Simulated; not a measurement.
# Calculated records

**Phonons of FeMo2 in the C11b ordering**

The structure is tetragonal, space group I4/mmm (No. 139). The conventional cell has a = 3.082 Å, b = 3.082 Å, c = 8.846 Å, α = 90.00°, β = 90.00°, γ = 90.00°. Nearest to Fe lie 8 Mo at 2.62 Å. Nearest to Mo lie 4 Fe at 2.62 Å and 5 Mo at 2.65 to 2.91 Å. Farther neighbours are not listed.

```yaml
method: DFT PBEsol, scalar-relativistic, plane waves, PAW
program: unnamed code
settings_of_one_run: cutoff 420 eV, 8×8×8 k-mesh, Gaussian occupations, smearing width 0.15 eV, collinear spin, 2×2×2 q-mesh, starting moments 2.26 0 0 μB
cost: 6 runs, 6.7 min in all on 4 threads of Arm Neoverse V2, shared host (the runs of this entry)
notes: The structure was built from a prototype and need not be the compound’s stable phase. The run is spin-polarised, with a total moment of 2.07 μB a cell (absolute 2.29). The program’s warnings: phonon interpolation lacks quadrupole term and vibrations at or below zero. The structure is a hand-built model. The structure was built by hand as an ordered model, and its stability against other phases was not tested.
phonon_run_of_the_rows_without_a_label_of_their_own: PBEsol, q 2×2×2, k 8×8×8
softest_mode_on_the_q_mesh: -93.9 cm⁻¹ at q = (0, 0, 0.5)
highest_frequency_solved_or_plainly_interpolated: 249 cm⁻¹
```

The lattice is dynamically unstable at this level: a mode at q = (0, 0, 0.5) is imaginary, 93.9i cm⁻¹, so no harmonic coupling constant or resistivity is defined for this structure. These meshes are coarse, and single modes of a metal can move by tens of cm⁻¹ with the k mesh. The magnetic order is the one that this small cell was started in and need not be the ground state.

[Logs are printed without paths, hosts, clocks, repeated set-up lines and the standing remarks that a program may print on its own settings, such as how far it seeks lower states.]

[Hosts, paths, dates, database ids (printed as entryN), source tags and the programs' standing remarks are cut or masked in the printed files.]
